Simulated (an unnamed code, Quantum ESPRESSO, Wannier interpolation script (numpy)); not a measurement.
# Turning the moments of free-standing triangular Rh monolayer, spacing 2.603 A

Aim: see how the Hall vector of free-standing triangular Rh monolayer, spacing 2.603 A follows the direction of the moments.

Program: the unnamed code. Level of theory: PBE, plane waves, spinors with spin–orbit coupling; Wannier interpolation. Results are calculated unless marked as measured.

## 1. The starting structure

The cell holds 1 atom: 1 Rh. Its edges and angles: a = 2.603 Å, b = 2.603 Å, c = 14.000 Å, α = 90.0°, β = 90.0°, γ = 120.0°. model lattice. Vacuum lies along c.

 

## 2. Self-consistent run, the unnamed code

Anomalous and spin Hall currents need spin–orbit coupling here, so the states are spinors from the start. The run fixes the density and the energy scale for the windows of the Wannier step. With the coupling on, the direction of the moments lowers the symmetry and decides which components may be finite. A path through the zone is solved too, as a test for the model.

Starting order: parallel moments, majority spin along (0.00, 0.00, 1.00).

input.yaml

```yaml
crystal:
  lattice:
    - [2.603, 0.0, 0.0]
    - [-1.3015, 2.254264, 0.0]
    - [0.0, 0.0, 14.0]
  atoms:
    - { symbol: Rh, position: [0.0, 0.0, 0.5], spin: 1.0, spin_axis: [0.0, 0.0, 1.0] }
kpoints:
  mp_grid: { grid: [9, 9, 1] }
  band_path:
    path:
      - [0.0, 0.0, 0.0]
      - [0.5000000105, -1.4e-08, 0.0]
      - [0.3333333403, 0.3333333124, 0.0]
      - [0.0, 0.0, 0.0]
    npoints: 15
scf:
  occupations: { method: fermi_dirac, width: 0.05 }
  n_extra_bands: 11
  max_iter: 120
hamiltonian:
  xc: pbe
  pseudopotentials: { kind: nc_fr }
magnetization:
  noncollinear: true
  spin_orbit: true
basis:
  ecutwfc: 960.0
output:
  write_bands: true
  eigenvalues: true
checkpoint:
  write: ck
```

On the command line:

```
$ dft run input.yaml --threads 2 --pin off --max-ram 6144MiB --backend cpu --events-out ev --progress --plain --runs-dir out
```

Numbers of over 12 decimals in the logs are rounded to 6 here.

What it wrote:

```text
Warning: basis.ecutwfc = 960 eV is below the records' recommended 1197.300995 eV, and the density's cutoff is lower with it unless basis.ecutrho_ratio is high enough to keep the records' density cutoff: compare with a run at a higher cutoff
scf.n_extra_bands = 11 over 17 filled bands (N_el = 17.0): the run solves 28 bands
Engine: dft, x86_64-unknown-linux-gnu
Pseudopotentials: kind: nc_fr
[...]
k-point 0: bands = [... 13 lower, -3.0131, -2.6781, -2.3981, -0.9371, -0.7525, -0.0467, 0.1496, 0.4540, ... 7 higher]
  k-point 1: bands = [... 13 lower, -2.9099, -2.4382, -2.2256, -1.7567, -1.0619, -0.9219, -0.0333, 1.4626, ... 7 higher]
  k-point 2: bands = [... 13 lower, -2.3837, -2.2447, -1.9331, -1.6481, -1.4539, -1.1066, -0.2544, 3.0649, ... 7 higher]
  k-point 11: bands = [... 13 lower, -2.9692, -2.7542, -2.5593, -1.6710, -0.6835, 8.4062, 8.5534, 8.6579, ... 7 higher]
[key lines of the parts left out:]
SCF converged after 16 iterations
Magnetization: |M| = 1.0160 μB,  M = (+0.0000, -0.0000, +1.0160) μB
Free energy (F): -3189.723944 eV
Fermi energy:    -0.805607 eV
```

It took 35 s on 2 threads of Intel Xeon at 2.70GHz, shared host; peak memory 0.68 GiB; 66 s of CPU time.

Read from the output:

```
Fermi energy  : -0.8056 eV
magnetization : 1.016 μB
```

The run ends ferromagnetic, in the typed pattern.

The cutoff lies under the one recommended for these potentials, to save time; total energies need not be converged at it.

## 3. Overlaps and projections

The dense sums are done on a tight-binding model made from this coarse mesh. The frozen window covers the Fermi energy, where the model has to be best; the outer window reaches high to give the trial orbitals states to project on.

Trial orbitals: Rh 5s, Rh 5p and Rh 4d (18 spinor functions). The windows are counted from the Fermi energy of the run before: outer to 38.0 eV above it, frozen to 3.0 eV.

input.yaml, the sections that differ from step 2:

```yaml
kpoints:
  mp_grid: { grid: [9, 9, 1] }
checkpoint:
  read: ck
  post_process_only: true
output:
  wannier:
    kmesh: [6, 6, 1]
    projections:
      - { species: Rh, l: s, shell: 5 }
      - { species: Rh, l: p, shell: 5 }
      - { species: Rh, l: d, shell: 4 }
    seedname: w
    disentanglement: { window: [-6.62, 37.19], frozen_window: [-6.62, 2.19] }
# crystal, scf, hamiltonian, magnetization, basis: as in step 2
```

What it wrote:

```text
[...]
Rh: the file doesn't list 5p, so it is added from the neutral free atom
[...]
Crystal: 1 atoms, lattice volume = 82.150 Å³
Basis set: ecut = 960 eV, 5627 PW (Γ)
Bands: 28, of which v1, the nominal top of the filled ones, is band 17 counted from 1 (16 counted from 0)
Symmetry: 12 space group operations + 12 with time reversal
[...]
k-points: 12 of 81 (time reversal used)
[...]
--- Band table (eV; the first three rows and the last of 12) ---
  k-point 0: bands = [... 13 lower, -3.0131, -2.6781, -2.3981, -0.9371, -0.7525, -0.0467, 0.1496, 0.4540, ... 7 higher]
  k-point 1: bands = [... 13 lower, -2.9099, -2.4382, -2.2256, -1.7567, -1.0619, -0.9219, -0.0333, 1.4626, ... 7 higher]
  k-point 2: bands = [... 13 lower, -2.3837, -2.2447, -1.9331, -1.6481, -1.4539, -1.1066, -0.2544, 3.0649, ... 7 higher]
  k-point 11: bands = [... 13 lower, -2.9692, -2.7542, -2.5593, -1.6710, -0.6835, 8.4062, 8.5534, 8.6579, ... 7 higher]
[key lines of the parts left out:]
Magnetization: |M| = 1.0160 μB,  M = (-0.0000, -0.0000, +1.0160) μB
Free energy (F): -3189.723944 eV
Fermi energy:    -0.805607 eV
```

The job ended after 1.9 min (2 threads; peak memory 1.1 GiB; 3.5 min of CPU time).

The run warns that some states missed the solver's threshold; the test on the path below shows whether that reached the model.

The run wrote the overlaps, projections and energies for the next step.

## 4. Interpolation on dense meshes

Now the model is summed over the zone. Several meshes show the convergence; the finer ones use the symmetry of the state to skip equivalent points.

A script picks the subspace from the projections, lowers the spread by a short descent, and takes spin and orbital operators from the orthonormalised projections. Pairs of states closer than 0.02 eV are damped in the spin and orbital sums (the key broadening serves the optics alone). Meshes are rounded to multiples of the Wannier mesh, and the results are averaged over the point group, which imposes its zeros and equalities. The tops of the windows are set anew from the energies on the Wannier mesh. The key l_leaves_out drops the listed p shells from the orbital operator. The cell holds 14.0 Å along the normal, vacuum included. Logs give S/cm of that cell; tables and results give the sheet's conductance, and components with a current or field along the normal have no meaning. The axis is that of the majority spin, which the programs print as a positive magnetization.

berry.in

```
seed = w
model = projections
fermi_energy = -0.80561
temperature = 300
threads = 2
electrons = 9
moments = -0.000 0.000 0.854
meshes = 72 72 1  156 156 1  234 234 1
reduce_mesh = true
outer_window = -6.62 37.01
frozen_window = -6.62 2.19
subspace_iterations = 15
spread_steps = 150
start = atomic
l_leaves_out = 2  # p shells of the metals
broadening = 0.2
plane = -0.5 -0.5 -0.0  1 0 0  0 1 0
plane_points = 61
node_window = 0.2
node_mesh = 14
tight_binding_limit = true
bands_file = bands.tsv
path = 0 0 0  0.50000001 -1.4e-08 0  0.33333334 0.33333331 0  0 0 0
check_window = 1.5
```

On the command line:

```
$ python berry.py berry.in
```

What it wrote:

```text
Wannier interpolation of Berry-phase quantities

 bands 104, functions 18, k-points 36 (6 6 1), neighbours 8
 states in the outer window: 86 to 95; frozen: 10 to 14
 subspace: Omega_I = 14.9961 A^2 after 15 iterations; least singular value of the projections 4.06e-02; spread descent 150 steps; share on the trial orbitals 0.9312
 total spread 19.7715 A^2
   n      centre (A)                     spread (A^2)
   1   -0.0462   -0.0195    6.1134     1.1175
   2    0.0207   -0.0274    6.1344     1.1403
   3    0.0076    0.0233    7.9085     1.1238
   4   -0.0156    0.0059    7.9449     1.1618
   5    0.5259   -0.0469    6.8259     1.2711
   6   -0.5292   -0.0253    6.8461     1.2743
[...]
sums are averaged over 24 operations of the point group (12 with time reversal)
 Fermi level of the model for 9 electrons at 300 K: -0.8523 eV (-47 meV from the typed one)

 bands on the path within 1.5 eV of the Fermi level: miss against the run's own, r.m.s. 22.9 meV, largest 210 meV (462 levels)
 model ready after 7 s

 anomalous Hall conductivity at the Fermi level (S/cm)
   mesh            T = 0: yz          zx          xy    |  T: yz          zx          xy       seconds   points summed
   72   72    1          0.0         0.0      -274.7  |         0.0         0.0      -237.1       2.6      5184
  156  156    1          0.0         0.0      -242.2  |         0.0         0.0      -202.8       1.6      2520
  234  234    1          0.0         0.0      -233.3  |         0.0         0.0      -206.1       3.8      5292
 mesh 72 72 1: spin Hall z:xy x:yz y:zx     302.7      -1.3       8.7; orbital    1002.4    -264.8    -134.4; Nernst   0.000   0.000  -0.900
 mesh 156 156 1: spin Hall z:xy x:yz y:zx     311.5      -1.3       5.5; orbital    1012.8    -265.0    -133.6; Nernst   0.000   0.000  -1.169
 mesh 234 234 1: spin Hall z:xy x:yz y:zx     312.7      -1.3       5.5; orbital    1013.8    -265.0    -133.1; Nernst   0.000   0.000  -1.292
 without the off-diagonal position elements, mesh 156 156 1, at T:         0.0         0.0      -205.8
 largest part removed by the averaging on the shifted mesh 72 72 1 (noise of model and mesh): ahc 0, shc 13, ohc 35

 at the Fermi level, T = 300 K: states below 9.000, density of states 2.246 /eV a cell
 anomalous Nernst conductivity yz zx xy (A/(m K)):     0.000     0.000    -1.292
 plasma energies xx yy zz (eV):    5.046    5.046    0.000
 spin moment of the model (muB):    0.000    0.000    1.149
 orbital moment about the atoms (muB):   0.0000   0.0000   0.0516
 spin Hall conductivity ((hbar/e) S/cm); rows current, columns field
   x         0.0        0.0        0.0
             0.0        0.0       -1.3
             0.0       -5.5        0.0
   y         0.0        0.0        1.3
             0.0        0.0        0.0
             5.5        0.0        0.0
   z         0.0      312.7        0.0
          -312.7        0.0        0.0
             0.0        0.0        0.0
 orbital (atom-centred) Hall conductivity ((hbar/e) S/cm); rows current, columns field
   x         0.0        0.0        0.0
             0.0        0.0     -265.0
             0.0      133.1        0.0
   y         0.0        0.0      265.0
             0.0        0.0        0.0
          -133.1        0.0        0.0
   z         0.0     1013.8        0.0
         -1013.8        0.0        0.0
             0.0        0.0        0.0
[...]
curvature map on 61 x 61 points: largest |Omega| x y z (A^2)        0.2        0.2      257.8

 touching points of neighbouring bands within 0.2 eV: 1 found (0 s; the search isn't exhaustive)
    k (fractional)              lower band  E-EF (eV)  Chern number
  -0.0157   0.3276   0.0000        9       0.172 line or unresolved

 done after 17 s
```

Run time: 18 s. Hardware: 2 threads; peak memory 0.28 GiB.

The model's spin moment lies too far from the self-consistent one (limit: 5 % plus 0.06 μB), so its sums are not taken as properties.

This step gave:

| Quantity | Value |
| --- | --- |
| least singular value of the projections | 0.04063 |
| miss along the path near the Fermi energy, r.m.s. | 0.02290 eV |
| miss along the path near the Fermi energy, largest | 0.2097 eV |

## 5. The state with spin–orbit coupling, the unnamed code

The moments are set along another axis, and the chain is run anew.

Starting order: parallel moments, majority spin along (1.00, 0.00, 0.00).

input.yaml, the sections that differ from step 3:

```yaml
crystal:
  lattice:
    - [2.603, 0.0, 0.0]
    - [-1.3015, 2.254264, 0.0]
    - [0.0, 0.0, 14.0]
  atoms:
    - { symbol: Rh, position: [0.0, 0.0, 0.5], spin: 1.0, spin_axis: [1.0, 0.0, 0.0] }
kpoints:
  mp_grid: { grid: [9, 9, 1] }
  band_path:
    path:
      - [0.0, 0.0, 0.0]
      - [0.5000000105, -1.4e-08, 0.0]
      - [0.3333333403, 0.3333333124, 0.0]
      - [0.0, 0.0, 0.0]
    npoints: 15
output:
  write_bands: true
  eigenvalues: true
checkpoint:
  write: ck
# scf, hamiltonian, magnetization, basis: as in step 3
```

On the command line:

```
$ dft run input.yaml --threads 2 --pin off --max-ram 6144MiB --backend cpu --events-out ev --progress --plain --runs-dir out
```

What it wrote:

```text
[...]
Crystal: 1 atoms, lattice volume = 82.150 Å³
Basis set: ecut = 960 eV, 5627 PW (Γ)
Bands: 28, of which v1, the nominal top of the filled ones, is band 17 counted from 1 (16 counted from 0)
Symmetry: 4 space group operations + 4 with time reversal
[...]
k-points: 25 of 81
Projection manifold: j_resolved (fully-relativistic pseudo-atomic orbitals)
[...]
k-point 0: bands = [... 13 lower, -2.8018, -2.8000, -2.3950, -0.8560, -0.8456, 0.0606, 0.0643, 0.4586, ... 7 higher]
  k-point 1: bands = [... 13 lower, -2.8462, -2.4656, -2.2054, -1.7721, -1.0805, -0.8905, -0.0374, 1.4680, ... 7 higher]
  k-point 2: bands = [... 13 lower, -2.3107, -2.3078, -1.9441, -1.6297, -1.4615, -1.1079, -0.2560, 3.0700, ... 7 higher]
  k-point 24: bands = [... 13 lower, -2.9131, -2.0698, -1.6259, -1.2576, -0.7795, 2.3530, 2.7101, 6.2500, ... 7 higher]
[key lines of the parts left out:]
SCF converged after 16 iterations
Magnetization: |M| = 0.9998 μB,  M = (+0.9998, +0.0000, +0.0000) μB
Free energy (F): -3189.727401 eV
Fermi energy:    -0.809929 eV
```

Wall time 43 s (2 threads); peak memory 0.77 GiB; 83 s of CPU time.

This step gave:

* Fermi energy: -0.8099 eV
* magnetization: 0.9998 μB

The run ends ferromagnetic, in the typed pattern.

## 6. Wannier functions

The Wannier step is made anew for this run.

Trial orbitals: Rh 5s, Rh 5p and Rh 4d (18 spinor functions). The windows are counted from the Fermi energy of the run before: outer to 38.0 eV above it, frozen to 3.0 eV.

input.yaml, the sections that differ from step 5:

```yaml
kpoints:
  mp_grid: { grid: [9, 9, 1] }
checkpoint:
  read: ck
  post_process_only: true
output:
  wannier:
    kmesh: [6, 6, 1]
    projections:
      - { species: Rh, l: s, shell: 5 }
      - { species: Rh, l: p, shell: 5 }
      - { species: Rh, l: d, shell: 4 }
    seedname: w
    disentanglement:
      window: [-6.62, 37.19]
      frozen_window: [-6.62, 2.19]
      conv_tol: 1.0e-07
      mix: 1.0
    minimise: true
    conv_tol: 1.0e-05
    max_iter: 1500
    write_tb: true
    ahc: { kmesh: [24, 24, 1], sigma_tolerance_s_per_cm: 25.0 }
# crystal, scf, hamiltonian, magnetization, basis: as in step 5
```

What it wrote:

```text
[...]
Rh: the file doesn't list 5p, so it is added from the neutral free atom
[...]
Crystal: 1 atoms, lattice volume = 82.150 Å³
Basis set: ecut = 960 eV, 5627 PW (Γ)
Bands: 28, of which v1, the nominal top of the filled ones, is band 17 counted from 1 (16 counted from 0)
[... 1 set-up line left out ...]
[...]
k-points: 25 of 81
[...]
k-point 2: bands = [... 13 lower, -2.3107, -2.3078, -1.9441, -1.6297, -1.4615, -1.1079, -0.2560, 3.0700, ... 7 higher]
  k-point 24: bands = [... 13 lower, -2.9131, -2.0698, -1.6259, -1.2576, -0.7795, 2.3530, 2.7101, 6.2500, ... 7 higher]
Wannier search: line search 1 of at most 1500: gauge-dependent spread (as the search counts it) 10.1200244 Å², largest recent change 2.7e0 Å² and fall left 1.1e-1 Å² against conv_tol 1.0e-5 Å², 0 stops escaped
[key lines of the parts left out:]
Magnetization: |M| = 0.9998 μB,  M = (+0.9998, +0.0000, -0.0000) μB
Free energy (F): -3189.727401 eV
Fermi energy:    -0.809929 eV
```

Run time: 2.1 min. Hardware: 2 threads; peak memory 1.1 GiB; 4.1 min of CPU time.

Numbers from this step:

```yaml
gauge_invariant_spread: 15.81 Å²
total_spread: 20.17 Å²
line_searches_of_the_spread: 71
subspace_iterations: 108
mean_miss_of_frozen_states_between_mesh_points: 0.01174 eV
```

The run warns that some states missed the solver's threshold; the test on the path below shows whether that reached the model.

## 7. Berry-phase sums

The script again builds its own model from the overlaps and sums it.

Changes to berry.in since step 4:

```diff
@@ -2,3 +2,3 @@
 model = projections
-fermi_energy = -0.80561
+fermi_energy = -0.80993
 temperature = 300
@@ -6,3 +6,3 @@
 electrons = 9
-moments = -0.000 0.000 0.854
+moments = 0.841 0.000 0.000
 meshes = 72 72 1  156 156 1  234 234 1
@@ -15,3 +15,3 @@
 l_leaves_out = 2  # p shells of the metals
-broadening = 0.2
+broadening = 0.1
 plane = -0.5 -0.5 -0.0  1 0 0  0 1 0
```

On the command line:

```
$ python berry.py berry.in
```

What it wrote:

```text
Wannier interpolation of Berry-phase quantities

 bands 104, functions 18, k-points 36 (6 6 1), neighbours 8
 states in the outer window: 86 to 95; frozen: 10 to 14
 subspace: Omega_I = 14.9957 A^2 after 15 iterations; least singular value of the projections 4.07e-02; spread descent 150 steps; share on the trial orbitals 0.9312
 total spread 19.5465 A^2
   n      centre (A)                     spread (A^2)
   1   -0.0915   -0.4428    7.6087     1.1979
   2    0.0117    0.0998    6.1558     1.1239
   3    0.0347   -0.4595    6.3429     1.2031
   4   -0.0113    0.0059    7.9465     1.1494
   5   -0.4831   -0.0138    6.9757     1.2104
   6   -0.5272    0.0242    6.8417     1.2560
[...]
sums are averaged over 8 operations of the point group (4 with time reversal)
 Fermi level of the model for 9 electrons at 300 K: -0.8645 eV (-55 meV from the typed one)

 bands on the path within 1.5 eV of the Fermi level: miss against the run's own, r.m.s. 21.1 meV, largest 162 meV (462 levels)
 model ready after 7 s

 anomalous Hall conductivity at the Fermi level (S/cm)
   mesh            T = 0: yz          zx          xy    |  T: yz          zx          xy       seconds   points summed
   72   72    1         -4.2         0.0         0.0  |        -3.4         0.0         0.0       2.0      5184
  156  156    1         -4.1         0.0         0.0  |        -3.3         0.0         0.0       2.8      6588
  234  234    1         -4.1         0.0         0.0  |        -3.3         0.0         0.0       5.6     14400
 mesh 72 72 1: spin Hall z:xy x:yz y:zx     852.8       3.1     -10.1; orbital    1043.3    -259.9    -136.6; Nernst  -0.023   0.000   0.000
 mesh 156 156 1: spin Hall z:xy x:yz y:zx     809.9       3.1     -11.5; orbital    1085.5    -259.9    -135.8; Nernst  -0.022   0.000   0.000
 mesh 234 234 1: spin Hall z:xy x:yz y:zx     811.8       3.1     -11.4; orbital    1085.8    -259.9    -136.1; Nernst  -0.022   0.000   0.000
 without the off-diagonal position elements, mesh 156 156 1, at T:        -0.3         0.0         0.0
 largest part removed by the averaging on the shifted mesh 72 72 1 (noise of model and mesh): ahc 4, shc 21, ohc 27

 at the Fermi level, T = 300 K: states below 9.000, density of states 2.238 /eV a cell
 anomalous Nernst conductivity yz zx xy (A/(m K)):    -0.022     0.000     0.000
 plasma energies xx yy zz (eV):    4.829    4.889    0.000
 spin moment of the model (muB):    1.141    0.000    0.000
 orbital moment about the atoms (muB):   0.2913   0.0000   0.0000
 spin Hall conductivity ((hbar/e) S/cm); rows current, columns field
   x         0.0        0.0        0.0
             0.0        0.0        3.1
             0.0       -8.3        0.0
   y         0.0        0.0        0.6
             0.0        0.0        0.0
           -11.4        0.0        0.0
   z         0.0      811.8        0.0
          -613.6        0.0        0.0
             0.0        0.0        0.0
 orbital (atom-centred) Hall conductivity ((hbar/e) S/cm); rows current, columns field
   x         0.0        0.0        0.0
             0.0        0.0     -259.9
             0.0      123.6        0.0
   y         0.0        0.0      263.4
             0.0        0.0        0.0
          -136.1        0.0        0.0
   z         0.0     1085.8        0.0
         -1108.2        0.0        0.0
             0.0        0.0        0.0
[...]
curvature map on 61 x 61 points: largest |Omega| x y z (A^2)        1.0        0.6       24.6

 touching points of neighbouring bands within 0.2 eV: 2 found (0 s; the search isn't exhaustive)
    k (fractional)              lower band  E-EF (eV)  Chern number
   0.0331   0.4653   0.0000        7       0.157 line or unresolved
  -0.0085   0.0042   0.0000        9       0.008 line or unresolved

 done after 20 s
```

Elapsed: 20 s, on 2 threads; peak memory 0.28 GiB; 34 s of CPU time.

The model's spin moment lies too far from the self-consistent one (limit: 5 % plus 0.06 μB), so its sums are not taken as properties.

Numbers from this step:

| Quantity | Value |
| --- | --- |
| least singular value of the projections | 0.04067 |
| miss along the path near the Fermi energy, r.m.s. | 0.02106 eV |
| miss along the path near the Fermi energy, largest | 0.1624 eV |

## 8. Results

```yaml
comparison: none obtained
```

Fewer than two runs gave values that stand (spin along (0.00, 0.00, 1.00): the model's moment is off and spin along (1.00, 0.00, 0.00): the model's moment is off), so the series gives no comparison.

[Logs and program files are shortened in this print: banners, set-up blocks, solver, clock and traceback lines can be left out without a mark of their own.]

[Logs are printed without paths, hosts, clocks, repeated set-up lines and the standing remarks that a program may print on its own settings, such as how far it seeks lower states.]

[Hosts, paths, dates, database ids (printed as entryN), source tags and the programs' standing remarks are cut or masked in the printed files.]

[Where a cell is said to come from a database of computed structures, the database is the Materials Project.]

[Lattice constants of own cells that a recipe calls measured were typed without a cited source.]

[This study's Quantum ESPRESSO runs used version 7.5.]
